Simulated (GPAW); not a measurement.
# 1T-HgI2 monolayer: work function by functional and basis, part 2 of 2

Wanted: work functions and dipole of 1T-HgI2 monolayer, with the cost of each level. Where a layer proves gapped, the work function hangs on where the smearing puts the Fermi level, and the band edges take its place.

GPAW 26.7.0; GPAW, PAW setups; layer in a repeated cell with vacuum, relaxation of atoms and in-plane cell (the session's first sound run).

So far, upper work function (eV): step 3 (the slab's potential, PBE, GPAW) 5.46; step 4 (RPBE) 5.36; step 5 (GPAW, PAW setups) 5.82.

## 6. Self-consistent run: xc = "LDA"

The same geometry under LDA, to see how far the functional moves the levels against the vacuum.

run.py reads:

```python
import json
import numpy as np
from ase import Atoms
from gpaw import GPAW, PW

slab = Atoms(
    ['I', 'Hg', 'I'],
    positions=[
        [2.19421, 1.26683, 9.00000],
        [0.00000, 0.00000, 10.73992],
        [0.00000, 2.53365, 12.47983]],
    cell=[[4.38842, -0.0, 0.0], [-2.19421, 3.80049, 0.0], [0.0, 0.0, 21.4798]],
    pbc=[True, True, False])

slab.calc = GPAW(mode=PW(400), xc='LDA', kpts={'size': (9, 9, 1), 'gamma': True},
                 occupations={'name': 'fermi-dirac', 'width': 0.05}, nbands='160%',
                 convergence={'density': 1e-05}, maxiter=200,
                 poissonsolver={'dipolelayer': 'xy'},
                 symmetry={'tolerance': 1e-3}, txt='slab.txt')
result = {}
energy = slab.get_potential_energy()
fermi = slab.calc.get_fermi_level()
v = slab.calc.get_electrostatic_potential().mean((0, 1)) - fermi
n = slab.calc.get_pseudo_density().mean((0, 1))
L = slab.cell[2, 2]
z = np.arange(len(v)) * L / len(v)
low, high = slab.positions[:, 2].min(), slab.positions[:, 2].max()
below, above = np.interp([low - 6.8, high + 6.8], z, v)
slopes = [np.interp(x, z, np.gradient(v, z)) for x in (low - 6.8, high + 6.8)]
eps = np.array([[slab.calc.get_eigenvalues(k, s) for k in range(len(slab.calc.get_ibz_k_points()))]
                for s in range(slab.calc.get_number_of_spins())]) - fermi
top, bottom = eps[eps < 0].max(), eps[eps > 0].min()
dipole = slab.get_dipole_moment()[2]
print(f'energy {energy:.4f} eV, Fermi level {fermi:.4f} eV, dipole {dipole:.5f} e A')
print(f'potential 6.8 A off the faces, from the Fermi level: lower {below:.4f} eV, upper {above:.4f} eV')
print(f'slope of the potential there: lower {slopes[0]:.5f}, upper {slopes[1]:.5f} eV/A')
print(f'nearest levels on the mesh: {top:.4f} and {bottom:.4f} eV')
print('magnetic moment', round(slab.get_magnetic_moment(), 3))
result.update(energy=energy, fermi=fermi, dipole=dipole, below=below, above=above, slopes=slopes, edges=[top, bottom],
              z=z.tolist(), v=v.tolist(), n=n.tolist(), positions=slab.positions.tolist(),
              forces=slab.get_forces(apply_constraint=False).tolist(), moments=slab.get_magnetic_moments().tolist())
json.dump(result, open('result.json', 'w'))
```

Command:

```
$ OMP_NUM_THREADS=1 OPENBLAS_NUM_THREADS=1 python run.py
```

Wall time 27 s (1 thread of AMD EPYC 9R14 (Zen 4), shared host); peak memory 0.23 GiB.

Numbers from this step:

| Quantity | Value |
| --- | --- |
| dipole along the normal | 5.80e-4 e·Å |
| levels nearest the Fermi level on the mesh | -0.7236, 0.7124 eV from the Fermi level |
| upper work function | 5.716 eV |
| lower work function | 5.720 eV |
| upper ionisation energy | 6.439 eV |

The electrostatic potential energy of an electron (without an applied field's), less the Fermi level, planar mean by z:

```
z (Å)  electrostatic potential energy of an electron (without an applied field's), less the Fermi level, planar mean (eV)
    0                                                                                                                5.72
    1                                                                                                                5.72
    2                                                                                                                5.72
    3                                                                                                                5.72
    4                                                                                                                5.72
    5                                                                                                                5.72
    6                                                                                                                5.71
    7                                                                                                                5.59
    8                                                                                                                3.21
    9                                                                                                               -11.8
   10                                                                                                               -1.13
   11                                                                                                               -6.46
   12                                                                                                               -5.01
   13                                                                                                               -3.14
   14                                                                                                                5.16
   15                                                                                                                5.69
   16                                                                                                                5.71
   17                                                                                                                5.72
   18                                                                                                                5.72
   19                                                                                                                5.72
   20                                                                                                                5.72
   21                                                                                                                5.72
```

The highest filled level lies 0.724 eV under the Fermi level, so the ionisation energy from the upper face is 5.716 + 0.724 = 6.439 eV, against 6.242 eV in the base run.

## 7. OptPBE vdW: xc = "optPBE-vdW"

The same geometry under optPBE-vdW, to see how far the functional moves the levels against the vacuum (the van der Waals functionals take revPBE setups).

run.py, as its differences from that of step 6:

```diff
@@ -14,3 +14,3 @@
 
-slab.calc = GPAW(mode=PW(400), xc='LDA', kpts={'size': (9, 9, 1), 'gamma': True},
+slab.calc = GPAW(mode=PW(400), xc='optPBE-vdW', kpts={'size': (9, 9, 1), 'gamma': True},
                  occupations={'name': 'fermi-dirac', 'width': 0.05}, nbands='160%',
```

Elapsed: 39 s, on 1 thread; peak memory 0.47 GiB.

Numbers from this step:

* dipole along the normal: 5.72e-4 e·Å
* levels nearest the Fermi level on the mesh: -0.7897, 0.7765 eV from the Fermi level
* upper work function: 5.665 eV
* lower work function: 5.670 eV
* upper ionisation energy: 6.455 eV

The highest filled level lies 0.790 eV under the Fermi level, so the ionisation energy from the upper face is 5.665 + 0.790 = 6.455 eV, against 6.242 eV in the base run.

## 8. Self-consistent run: xc = "revPBE"

The same geometry under revPBE, to see how far the functional moves the levels against the vacuum.

run.py, as its differences from that of step 7:

```diff
@@ -14,3 +14,3 @@
 
-slab.calc = GPAW(mode=PW(400), xc='optPBE-vdW', kpts={'size': (9, 9, 1), 'gamma': True},
+slab.calc = GPAW(mode=PW(400), xc='revPBE', kpts={'size': (9, 9, 1), 'gamma': True},
                  occupations={'name': 'fermi-dirac', 'width': 0.05}, nbands='160%',
```

The job ended after 30 s (1 thread; peak memory 0.24 GiB).

This step gave:

* dipole along the normal: 5.73e-4 e·Å
* levels nearest the Fermi level on the mesh: -0.8124, 0.7991 eV from the Fermi level
* upper work function: 5.360 eV
* lower work function: 5.365 eV
* upper ionisation energy: 6.173 eV

The highest filled level lies 0.812 eV under the Fermi level, so the ionisation energy from the upper face is 5.360 + 0.812 = 6.173 eV, against 6.242 eV in the base run.

## 9. Real-space grid: mode = "fd"

A real-space grid is a second complete basis, so it checks the plane-wave result.

run.py, as its differences from that of step 8:

```diff
@@ -3,3 +3,3 @@
 from ase import Atoms
-from gpaw import GPAW, PW
+from gpaw import GPAW
 
@@ -14,3 +14,3 @@
 
-slab.calc = GPAW(mode=PW(400), xc='revPBE', kpts={'size': (9, 9, 1), 'gamma': True},
+slab.calc = GPAW(mode='fd', h=0.18, xc='PBE', kpts={'size': (9, 9, 1), 'gamma': True},
                  occupations={'name': 'fermi-dirac', 'width': 0.05}, nbands='160%',
```

Wall time 81 s (1 thread); peak memory 0.59 GiB.

Numbers from this step:

| Item | Value |
| --- | --- |
| dipole along the normal | 3.84e-4 e·Å |
| levels nearest the Fermi level on the mesh | -0.7882, 0.7755 eV from the Fermi level |
| upper work function | 5.453 eV |
| lower work function | 5.457 eV |
| upper ionisation energy | 6.241 eV |

The highest filled level lies 0.788 eV under the Fermi level, so the ionisation energy from the upper face is 5.453 + 0.788 = 6.241 eV, against 6.242 eV in the base run.

## 10. Atomic orbitals: mode = "lcao"

Atom-centred orbitals end a few angstrom from the surface, which tests how much the density's tail matters.

run.py, as its differences from that of step 9:

```diff
@@ -14,4 +14,4 @@
 
-slab.calc = GPAW(mode='fd', h=0.18, xc='PBE', kpts={'size': (9, 9, 1), 'gamma': True},
-                 occupations={'name': 'fermi-dirac', 'width': 0.05}, nbands='160%',
+slab.calc = GPAW(mode='lcao', basis='dzp', h=0.18, xc='PBE', kpts={'size': (9, 9, 1), 'gamma': True},
+                 occupations={'name': 'fermi-dirac', 'width': 0.05}, nbands='120%',
                  convergence={'density': 1e-05}, maxiter=200,
```

Wall time 20 s (1 thread); peak memory 0.3 GiB.

Numbers from this step:

| Item | Value |
| --- | --- |
| dipole along the normal | 3.87e-4 e·Å |
| levels nearest the Fermi level on the mesh | -0.7975, 0.7873 eV from the Fermi level |
| upper work function | 5.202 eV |
| lower work function | 5.207 eV |
| upper ionisation energy | 6.000 eV |

The highest filled level lies 0.798 eV under the Fermi level, so the ionisation energy from the upper face is 5.202 + 0.798 = 6.000 eV, against 6.242 eV in the base run.

## 11. The ladder

Times are for 1 thread of AMD EPYC 9R14 (Zen 4), shared host. The series side by side:

| no. | run | upper ionisation energy (eV) | time | memory (GiB) |
| --- | --- | --- | --- | --- |
| 1 | pw | 6.242 | 28 s | 0.25 |
| 2 | RPBE | 6.181 | 30 s | 0.25 |
| 3 | vdW DF2 | 6.547 | 35 s | 0.47 |
| 4 | LDA | 6.439 | 27 s | 0.23 |
| 5 | optPBE vdW | 6.455 | 39 s | 0.47 |
| 6 | revPBE | 6.173 | 30 s | 0.24 |
| 7 | fd | 6.241 | 81 s | 0.59 |
| 8 | lcao | 6.000 | 20 s | 0.3 |

## 12. Side by side

Results and costs are gathered.

This step: comparison of work functions, dipole and cost (GPAW 26.7.0).

Ladder, by row:

```
      step  code  work function, upper (eV)  work function, lower (eV)  dipole (e Å)  wall time (s)  peak memory (GiB)  threads
        pw  GPAW                      5.455                       5.46       5.74e-4          28.36               0.25        1
      RPBE  GPAW                      5.362                      5.367       5.73e-4          30.11               0.25        1
   vdW-DF2  GPAW                      5.816                      5.821       5.73e-4          35.09               0.47        1
       LDA  GPAW                      5.716                       5.72       5.80e-4          27.15               0.23        1
optPBE-vdW  GPAW                      5.665                       5.67       5.72e-4          39.05               0.47        1
    revPBE  GPAW                       5.36                      5.365       5.73e-4          29.78               0.24        1
        fd  GPAW                      5.453                      5.457       3.84e-4          81.32               0.59        1
      lcao  GPAW                      5.202                      5.207       3.87e-4          20.47                0.3        1
```

## 13. A changed run

One more run, with changed settings.

This step: GPAW, PAW setups; slab in vacuum (GPAW 26.7.0).

run.py, as its differences from that of step 10:

```diff
@@ -14,5 +14,5 @@
 
-slab.calc = GPAW(mode='lcao', basis='dzp', h=0.18, xc='PBE', kpts={'size': (9, 9, 1), 'gamma': True},
-                 occupations={'name': 'fermi-dirac', 'width': 0.05}, nbands='120%',
-                 convergence={'density': 1e-05}, maxiter=200,
+slab.calc = GPAW(mode='fd', h=0.4, xc='PBE', kpts={'size': (9, 9, 1), 'gamma': True},
+                 occupations={'name': 'fermi-dirac', 'width': 0.05}, nbands='160%',
+                 convergence={'density': 1e-05}, maxiter=75,
                  poissonsolver={'dipolelayer': 'xy'},
```

Run time: 7.9 s. Hardware: 1 thread; peak memory 0.15 GiB.

The run finished. A setting was moved off its sound value on purpose, so it serves as a test and not as the result.

The fault put into the input: a grid far too coarse (mode = "fd" and h = 0.4).

The two runs compared:

```
                    quantity  this run  sound run  difference
    upper work function (eV)    5.4504     5.4551    -0.00470
    lower work function (eV)    5.4551     5.4598    -0.00469
upper ionisation energy (eV)    6.1402     6.2416      -0.101
```

The two runs differ clearly in the upper ionisation energy: 6.14 eV against 6.24 eV.

## 14. Results

| Item | Value |
| --- | --- |
| work function, both faces (Fermi level placed in the gap by the smearing) | 5.46 eV |
| ionisation energy from the upper face (highest filled level on the mesh) | 6.24 eV |
| electron affinity from the upper face (lowest empty Kohn-Sham level on the mesh) | 4.68 eV |
| dipole along the normal | 5.7e-4 e Å, near the numerical noise |

What this shows: With plane waves and PBE the ionisation energy from the upper face is 6.24 eV and the Kohn-Sham electron affinity 4.68 eV. The levels nearest the Fermi level on the mesh lie 1.56 eV apart, so the slab is gapped there: the smearing puts the Fermi level inside the gap, and from either face the ionisation energy is the work function plus 0.79 eV. Both are Kohn-Sham levels on the mesh, and semilocal gaps are too small, so the affinity tends to come out too large and the ionisation energy too small. Work functions of a gapped slab move with the place of the Fermi level in the gap; over the runs without a planted fault the highest filled level on the mesh lies 6.00 (lcao) to 6.55 eV (vdW-DF2) under the upper vacuum level. The starting lattice was a guess from atomic radii; the relaxation moved it by 18 %. With elements this heavy, spin-orbit coupling can move band edges by tenths of an eV. The small printed dipole stands for a step of -6.2 meV from the lower to the upper face, and the probes find -4.7 meV; values this small are near the numerical noise of both. The layer's cell and atoms come from the relaxation; spin-orbit coupling and temperature are left out.

[Logs are printed without paths, hosts, clocks, repeated set-up lines and the standing remarks that a program may print on its own settings, such as how far it seeks lower states.]

[Hosts, paths, dates, database ids (printed as entryN), source tags and the programs' standing remarks are cut or masked in the printed files.]
